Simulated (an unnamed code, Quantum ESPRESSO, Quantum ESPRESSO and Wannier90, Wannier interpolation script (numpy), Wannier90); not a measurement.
**1 ML V on Ta(001), 1 substrate layers: intrinsic Hall effects**

How large a transverse current does the Berry curvature of 1 ML V on Ta(001), 1 substrate layers drive, and how does it follow the filling?

Main program and level: Quantum ESPRESSO and Wannier90; PBE, plane waves, spinors with spin–orbit coupling; Wannier interpolation.

### 1. Starting point

The cell holds 2 atoms: 1 Ta and 1 V. Cell: a = 3.303 Å, b = 3.303 Å, c = 15.490 Å, α = 90.0°, β = 90.0°, γ = 90.0°. pseudomorphic film on a typed substrate lattice, hard-sphere layer spacings, unrelaxed, 14 A of vacuum. Vacuum lies along c.

 

### 2. The state with spin–orbit coupling

Anomalous and spin Hall currents need spin–orbit coupling here, so the states are spinors from the start. The run fixes the density and the energy scale for the windows of the Wannier step. With the coupling on, the direction of the moments lowers the symmetry and decides which components may be finite.

Starting order: parallel moments, majority spin along (0.00, 0.00, 1.00).

The input, scf.in:

```
&control
  calculation = 'scf', prefix = 'w', outdir = './tmp', pseudo_dir = './pseudo'
/
&system
  ibrav = 0, nat = 2, ntyp = 2
  ecutwfc = 71
  occupations = 'smearing', smearing = 'fd', degauss = 0.003675
  nbnd = 55
  noncolin = .true., lspinorb = .true.
  starting_magnetization(2) = 0.173, angle1(2) = 0.0000, angle2(2) = 0.0000
/
&electrons
  conv_thr = 1e-09, mixing_beta = 0.4, mixing_mode = 'plain', electron_maxstep = 100
/
CELL_PARAMETERS angstrom
 3.30256000 0.00000000 0.00000000
 0.00000000 3.30256000 0.00000000
 0.00000000 0.00000000 15.48987500
ATOMIC_SPECIES
 Ta 1.0 Ta.upf
 V 1.0 V.upf
ATOMIC_POSITIONS crystal
 Ta 0.00000000 0.00000000 0.45190800
 V 0.50000000 0.50000000 0.54809200
K_POINTS automatic
 6 6 1 0 0 0
```

The run is started by

```
$ OMP_NUM_THREADS=1 mpirun -n 2 pw.x -nk 2 -in scf.in > scf.out
```

Log:

```text
[excerpt: banner, timings and solver notes left out]
Program PWSCF v.7.5 starts
     bravais-lattice index     =            0
     lattice parameter (alat)  =       6.2409  a.u.
     unit-cell volume          =    1140.1079 (a.u.)^3
     number of atoms/cell      =            2
     number of atomic types    =            2
     number of electrons       =        26.00
     number of Kohn-Sham states=           55
     kinetic-energy cutoff     =      71.0000  Ry
     charge density cutoff     =     284.0000  Ry
     scf convergence threshold =      1.0E-09
     mixing beta               =       0.4000
     number of iterations used =            8  plain     mixing
     Exchange-correlation= PBE
                           (   1   4   3   4   0   0   0)
     Noncollinear calculation with spin-orbit
     celldm(1)=   6.240934  celldm(2)=   0.000000  celldm(3)=   0.000000
     celldm(4)=   0.000000  celldm(5)=   0.000000  celldm(6)=   0.000000
     crystal axes: (cart. coord. in units of alat)
               a(1) = (   1.000000   0.000000   0.000000 )
               a(2) = (   0.000000   1.000000   0.000000 )
               a(3) = (   0.000000   0.000000   4.690263 )
     reciprocal axes: (cart. coord. in units 2 pi/alat)
               b(1) = (  1.000000  0.000000  0.000000 )
               b(2) = (  0.000000  1.000000  0.000000 )
               b(3) = (  0.000000  0.000000  0.213208 )
     PseudoPot. # 1 for Ta read from file:
     ./pseudo/Ta.upf
     Pseudo is Norm-conserving + core correction, Zval = 13.0
     Generated using ONCVPSP code by D. R. Hamann
     PseudoPot. # 2 for V  read from file:
     ./pseudo/V.upf
     Pseudo is Norm-conserving + core correction, Zval = 13.0
     Generated using ONCVPSP code by D. R. Hamann
     atomic species   valence    mass     pseudopotential
     Ta               13.00     1.00000     Ta( 1.00)
     V                13.00     1.00000     V ( 1.00)
      8 Sym. Ops. (no inversion) found
   Cartesian axes
     site n.     atom                  positions (alat units)
         1        Ta     tau(   1) = (   0.0000000   0.0000000   2.1195674  )
         2        V      tau(   2) = (   0.5000000   0.5000000   2.5706956  )
     number of k points=    10  Fermi-Dirac smearing, width (Ry)=  0.0037
                       cart. coord. in units 2pi/alat
        k(    1) = (   0.0000000   0.0000000   0.0000000), wk =   0.0277778
        k(    2) = (   0.0000000   0.1666667   0.0000000), wk =   0.1111111
[... cut ...]
    -0.2504   0.3806   0.4641   1.0680   1.3960   1.4729   1.8238   2.2075
     2.3852   2.7104   2.7641   2.8525   2.9025   3.8655   4.6257   5.4134
     6.3537   6.4157   6.4784   6.5622   7.2057   7.4004   7.6069   7.6953
     8.1912   8.4329   8.9316   8.9957   9.5333   9.8804  10.5005
          k = 0.3333-0.5000 0.0000 ( 11484 PWs)   bands (ev):
   -67.6940 -67.5038 -64.2377 -62.1745 -40.4913 -40.4817 -38.4401 -38.2600
   -37.8153 -36.2633 -35.9851 -35.7784 -31.8881 -31.8381 -31.6669 -31.6453
    -1.6916  -1.4311  -1.3891  -1.2029  -1.0050  -0.7616  -0.6775  -0.2911
     0.2812   0.7189   0.9189   1.4196   1.6178   1.6985   1.9660   2.4795
     2.6383   2.7721   2.8602   2.9129   3.3616   4.0996   4.9672   5.2498
     5.8799   6.3593   6.4898   6.8049   8.0557   8.1580   8.2018   8.3845
     8.9763   9.0320   9.0820   9.2743   9.5523   9.6004   9.6670
          k =-0.5000-0.5000 0.0000 ( 11440 PWs)   bands (ev):
   -67.6922 -67.5021 -64.2366 -62.1733 -40.4980 -40.4896 -38.4471 -38.2590
   -37.8202 -36.2723 -35.9835 -35.7846 -31.9108 -31.8430 -31.6927 -31.6524
    -1.9376  -1.6814  -1.4989  -1.1067  -0.9034  -0.6054  -0.5148  -0.3288
     0.8075   0.9038   1.3517   1.6073   1.7729   1.9718   2.6571   2.9252
     3.0120   3.2779   3.3746   3.3964   3.7176   3.7510   4.4918   4.9320
     6.2531   6.5219   7.0773   7.2957   7.8983   8.5089   8.5945   8.7019
     8.7612   8.9954   9.2478   9.3396   9.9591   9.9620  10.1345
     the Fermi energy is     0.4701 ev
!    total energy              =    -277.79018295 Ry
     estimated scf accuracy    <          8.6E-10 Ry
     smearing contrib. (-TS)   =      -0.00145294 Ry
     internal energy E=F+TS    =    -277.78873001 Ry
     The total energy is F=E-TS. E is the sum of the following terms:
     one-electron contribution =    -786.79626161 Ry
     hartree contribution      =     389.06568671 Ry
     xc contribution           =     -52.20163750 Ry
     ewald contribution        =     172.14348239 Ry
     total magnetization       =    -0.00     0.00     1.58 Bohr mag/cell
     absolute magnetization    =     3.11 Bohr mag/cell
     convergence has been achieved in  41 iterations
     XML data file, charge density, pseudopotentials, collected wavefunctions
     Called by init_run:
     Called by electrons:
     Called by c_bands:
     Called by *egterg:
     Called by h_psi:
                                        0.00s GPU  (    1006 calls)
     General routines
     Parallel routines
=------------------------------------------------------------------------------=
   JOB DONE.
=------------------------------------------------------------------------------=
=------------------------------------------------------------------------------=
   JOB DONE.
=------------------------------------------------------------------------------=
```

Wall time 7.4 min (2 MPI ranks of Arm Neoverse V2, shared host).

Read from the output:

* Fermi energy: 0.4701 eV
* magnetization: 0, 0, 1.58 μB
* absolute magnetization: 3.11 μB

Spin moment in the sphere by atom:

```csv
atom,x (μB),y (μB),z (μB),size
Ta1,0.00,0.00,-0.37,0.37
V2,0.00,0.00,1.98,1.98
```

The run ends ferromagnetic, in the typed pattern.

### 3. States along a path

A path that lies mostly off the mesh serves as the test of the interpolation.

The input, bands.in:

```
&control
  calculation = 'bands', prefix = 'w', outdir = './tmp', pseudo_dir = './pseudo', verbosity = 'low'
/
&system
  ibrav = 0, nat = 2, ntyp = 2
  ecutwfc = 71
  occupations = 'smearing', smearing = 'fd', degauss = 0.003675
  nbnd = 55
  noncolin = .true., lspinorb = .true.
  starting_magnetization(2) = 0.173, angle1(2) = 0.0000, angle2(2) = 0.0000
/
&electrons
  conv_thr = 1e-09, mixing_beta = 0.4, mixing_mode = 'plain', electron_maxstep = 100, diago_full_acc = .true.
/
CELL_PARAMETERS angstrom
 3.30256000 0.00000000 0.00000000
 0.00000000 3.30256000 0.00000000
 0.00000000 0.00000000 15.48987500
ATOMIC_SPECIES
 Ta 1.0 Ta.upf
 V 1.0 V.upf
ATOMIC_POSITIONS crystal
 Ta 0.00000000 0.00000000 0.45190800
 V 0.50000000 0.50000000 0.54809200
K_POINTS crystal_b
4
 0.00000000 0.00000000 0.00000000 10
 0.00000000 0.50000000 0.00000000 10
 0.50000000 0.50000000 0.00000000 10
 0.00000000 0.00000000 0.00000000 10
```

The run is started by

```
$ OMP_NUM_THREADS=1 mpirun -n 2 pw.x -nk 2 -in bands.in > bands.out
```

Log:

```text
[excerpt: banner, timings and solver notes left out]
[banner, memory and clock lines left out]
     bravais-lattice index     =            0
     lattice parameter (alat)  =       6.2409  a.u.
     unit-cell volume          =    1140.1079 (a.u.)^3
     number of atoms/cell      =            2
     number of atomic types    =            2
     number of electrons       =        26.00
     number of Kohn-Sham states=           55
     kinetic-energy cutoff     =      71.0000  Ry
     charge density cutoff     =     284.0000  Ry
     Exchange-correlation= PBE
[...]
-67.7071 -67.5170 -64.2440 -62.1817 -40.4378 -40.4344 -38.3883 -38.2641
   -37.7784 -36.2090 -35.9942 -35.7355 -31.7984 -31.6985 -31.6118 -31.4834
    -4.9868  -4.9274  -1.9533  -1.8888  -1.7866  -1.6253   0.0831   0.1880
     0.2377   0.3166   0.4516   1.0884   1.2716   1.5461   1.5577   1.7534
     1.9099   2.1484   2.6266   2.8983   3.2046   3.3285   3.5479   3.8134
     4.0015   4.5195   4.5780   4.5793   4.8378   4.9018   6.9288   6.9923
     7.8156   7.8799   9.8675  10.1367  10.4726  10.7861  10.9427
     XML data file, pseudopotentials, collected wavefunctions
                                        0.00s GPU  (    1139 calls)
                                        0.00s GPU  (    1139 calls)
```

The job ended after 5.1 min (2 MPI ranks).

### 4. States on the Wannier mesh

This interface needs every point of a uniform mesh, without symmetry, and many empty states for the outer window.

The input, nscf.in:

```
&control
  calculation = 'nscf', prefix = 'w', outdir = './tmp', pseudo_dir = './pseudo', verbosity = 'low'
/
&system
  ibrav = 0, nat = 2, ntyp = 2
  ecutwfc = 71
  occupations = 'smearing', smearing = 'fd', degauss = 0.003675
  nbnd = 176
  noncolin = .true., lspinorb = .true.
  starting_magnetization(2) = 0.173, angle1(2) = 0.0000, angle2(2) = 0.0000
  nosym = .true., noinv = .true.
/
&electrons
  conv_thr = 1e-09, mixing_beta = 0.4, mixing_mode = 'plain', electron_maxstep = 100, diago_full_acc = .true.
/
CELL_PARAMETERS angstrom
 3.30256000 0.00000000 0.00000000
 0.00000000 3.30256000 0.00000000
 0.00000000 0.00000000 15.48987500
ATOMIC_SPECIES
 Ta 1.0 Ta.upf
 V 1.0 V.upf
ATOMIC_POSITIONS crystal
 Ta 0.00000000 0.00000000 0.45190800
 V 0.50000000 0.50000000 0.54809200
K_POINTS crystal
16
 0.0000000000 0.0000000000 0.0000000000 0.06250000
 0.0000000000 0.2500000000 0.0000000000 0.06250000
 0.0000000000 0.5000000000 0.0000000000 0.06250000
 ... (the rest of the uniform mesh)
```

The run is started by

```
$ OMP_NUM_THREADS=1 mpirun -n 2 pw.x -nk 2 -in nscf.in > nscf.out
```

Log:

```text
[excerpt: banner, timings and solver notes left out]
[banner, memory and clock lines left out]
     bravais-lattice index     =            0
     lattice parameter (alat)  =       6.2409  a.u.
     unit-cell volume          =    1140.1079 (a.u.)^3
     number of atoms/cell      =            2
     number of atomic types    =            2
     number of electrons       =        26.00
     number of Kohn-Sham states=          176
     kinetic-energy cutoff     =      71.0000  Ry
     charge density cutoff     =     284.0000  Ry
[...]
26.7885  26.9172  26.9409  26.9669  27.3295  27.4119  27.4533  27.4961
    27.7303  27.7804  28.5308  28.6226  28.8296  28.8414  28.8722  28.9254
    28.9945  29.1783  29.6176  29.6829  29.8720  29.9243  30.0153  30.1366
    30.3249  30.6313  30.7412  30.7622  31.3918  31.4134  31.5270  31.6288
    31.6819  31.7030  32.0418  32.1000  32.1150  32.1528  32.7026  32.7833
     the Fermi energy is     0.4994 ev
     (compare with:     0.4701 eV, computed in scf)
     XML data file, pseudopotentials, collected wavefunctions
                                        0.00s GPU  (     518 calls)
                                        0.00s GPU  (     518 calls)
```

Wall time 12 min (2 MPI ranks); 24 min of CPU time.

### 5. The interface to Wannier90

Overlaps between neighbouring points give spreads and the position operator; the spin matrices serve the spin current.

The input, pw2wan.in:

```
&inputpp
  outdir = './tmp', prefix = 'w', seedname = 'w'
  write_mmn = .true., write_amn = .true., write_spn = .true., spn_formatted = .true.
/
```

The run is started by

```
$ OMP_NUM_THREADS=1 mpirun -n 2 pw2wannier90.x -in pw2wan.in > pw2wannier90.out
```

Log:

```text
[excerpt: banner, timings and solver notes left out]
[banner, memory and clock lines left out]
     Reading nscf_save data
     ./tmp/w.save/
     IMPORTANT: XC functional enforced from input :
     Exchange-correlation= PBE
                           (   1   4   3   4   0   0   0)
     Any further DFT definition will be discarded
     Please, verify this is what you really want
     Reading collected, re-writing distributed wavefunctions
      Spin CASE ( non-collinear )
  Wannier mode is: standalone
  -----------------
  *** Reading nnkp
  -----------------
[...]
0.000000    0.000000    2.119577  1  1  1    1.000000
[... cut ...]
  *** Compute  A projections
  Number of local k points =       16
  AMN calculated
  ---------------
  *** Compute  M
  ---------------
  Number of local k points =       16
  MMN calculated
  ------------------
  *** Compute  Spin
  ------------------
  Number of local k points =       16
  SPIN calculated
  *** Orbital terms are not computed
  *** SHC terms are not computed
  ----------------
  *** Write bands
  ----------------
  *** Plot info is not printed
  *** Parity info is not printed
  ------------
  *** Stop pp
  ------------
     Internal routines:
     Internal routines:
```

Wall time 78 s (2 MPI ranks); 2.6 min of CPU time.

### 6. Subspace and localisation

Wannier90 first disentangles the subspace, then fixes the gauge.

The input, w.win:

```
num_wann = 36
num_bands = 160
exclude_bands = 1-16
dis_win_max = 31.55
dis_froz_max = 3.47
dis_num_iter = 200
dis_conv_tol = 1e-7
dis_mix_ratio = 0.8
num_iter = 200
conv_tol = 1e-6
conv_window = 4
num_print_cycles = 50
guiding_centres = true
spinors = true
spn_formatted = true
write_u_matrices = true
begin projections
f=0.000000,0.000000,0.451908:s;p;d
f=0.500000,0.500000,0.548092:s;p;d
end projections
begin unit_cell_cart
ang
 3.30256000 0.00000000 0.00000000
 0.00000000 3.30256000 0.00000000
 0.00000000 0.00000000 15.48987500
end unit_cell_cart
begin atoms_frac
Ta 0.00000000 0.00000000 0.45190800
V 0.50000000 0.50000000 0.54809200
end atoms_frac
mp_grid = 4 4 1
begin kpoints
 0.0000000000 0.0000000000 0.0000000000
 0.0000000000 0.2500000000 0.0000000000
 0.0000000000 0.5000000000 0.0000000000
 ... (the rest of the uniform mesh)
end kpoints
```

The run is started by

```
$ OMP_NUM_THREADS=1 mpirun -n 2 wannier90.x w > wannier90.out
```

Log:

```text
[excerpt: banners, tables of k-points and intermediate centres left out]
                                    SYSTEM
                                    ------
                              Lattice Vectors (Ang)
                    a_1     3.302560   0.000000   0.000000
                    a_2     0.000000   3.302560   0.000000
                    a_3     0.000000   0.000000  15.489875
                   Unit Cell Volume:     168.94656  (Ang^3)
                        Reciprocal-Space Vectors (Ang^-1)
                    b_1     1.902520   0.000000   0.000000
                    b_2     0.000000   1.902520   0.000000
                    b_3     0.000000   0.000000   0.405632
 *----------------------------------------------------------------------------*
 |   Site       Fractional Coordinate          Cartesian Coordinate (Ang)     |
 +----------------------------------------------------------------------------+
 | ta   1   0.00000   0.00000   0.45191   |    0.00000   0.00000   7.00000    |
 | v    1   0.50000   0.50000   0.54809   |    1.65128   1.65128   8.48988    |
 *----------------------------------------------------------------------------*
                                ------------
                                K-POINT GRID
[... cut ...]
  WF centre and spread   18  ( -0.116064,  0.017233,  7.006177 )     1.27948698
  WF centre and spread   19  (  2.205591,  2.182667, -5.894676 )     1.46279318
  WF centre and spread   20  (  1.358332,  2.379111, -5.889186 )     1.51692399
  WF centre and spread   21  (  1.651280,  1.651702,  7.091218 )     1.17825294
  WF centre and spread   22  (  1.650755,  1.651301,  7.053134 )     1.17881656
  WF centre and spread   23  (  0.902800,  1.859020, -5.899053 )     1.46332562
  WF centre and spread   24  (  2.432450,  1.555706, -5.890864 )     1.51751187
  WF centre and spread   25  (  1.826820,  0.896007, -5.898789 )     1.46180853
  WF centre and spread   26  (  1.182033,  1.029962, -5.886286 )     1.51623575
  WF centre and spread   27  (  1.651431,  1.651394, -6.945959 )     0.70486844
  WF centre and spread   28  (  1.651182,  1.651120, -6.930990 )     0.83070749
  WF centre and spread   29  (  1.651145,  1.651310, -7.043311 )     0.57784615
  WF centre and spread   30  (  1.652197,  1.651267, -7.055803 )     0.64272304
  WF centre and spread   31  (  1.651284,  1.650948, -7.043319 )     0.57763100
  WF centre and spread   32  (  1.651285,  1.651340, -7.055845 )     0.64334735
  WF centre and spread   33  (  1.661150,  1.664578, -6.990789 )     0.76813411
  WF centre and spread   34  (  1.629539,  1.645215, -6.982687 )     0.86436278
  WF centre and spread   35  (  1.640996,  1.636558, -6.964208 )     0.64221264
  WF centre and spread   36  (  1.676036,  1.658192, -6.950918 )     0.73400649
  Sum of centres and spreads ( 29.709898, 29.741405, 34.077440 )    44.44028203
         Spreads (Ang^2)       Omega I      =    36.602931995
        ================       Omega D      =     0.027461643
                               Omega OD     =     7.809888389
    Final Spread (Ang^2)       Omega Total  =    44.440282027
 Writing checkpoint file w.chk... done
 *---------------------------------------------------------------------------*
 |                               PLOTTING                                    |
 *---------------------------------------------------------------------------*
 *===========================================================================*
 *===========================================================================*
 All done: wannier90 exiting
```

Wannier90's subspace iteration was stopped at its cap, which is common practice; the check of the interpolation is the first test of the model.

This step gave:

```yaml
gauge_invariant_spread: 36.60 Å²
diagonal_spread: 0.02746 Å²
off_diagonal_spread: 7.810 Å²
total_spread: 44.44 Å²
```

(Continued in part 2 of 3.)

[Logs and program files are shortened in this print: banners, set-up blocks, solver, clock and traceback lines can be left out without a mark of their own.]

[Logs are printed without paths, hosts, clocks, repeated set-up lines and the standing remarks that a program may print on its own settings, such as how far it seeks lower states.]

[Hosts, paths, dates, database ids (printed as entryN), source tags and the programs' standing remarks are cut or masked in the printed files.]

[Where a cell is said to come from a database of computed structures, the database is the Materials Project.]

[Lattice constants of own cells that a recipe calls measured were typed without a cited source.]
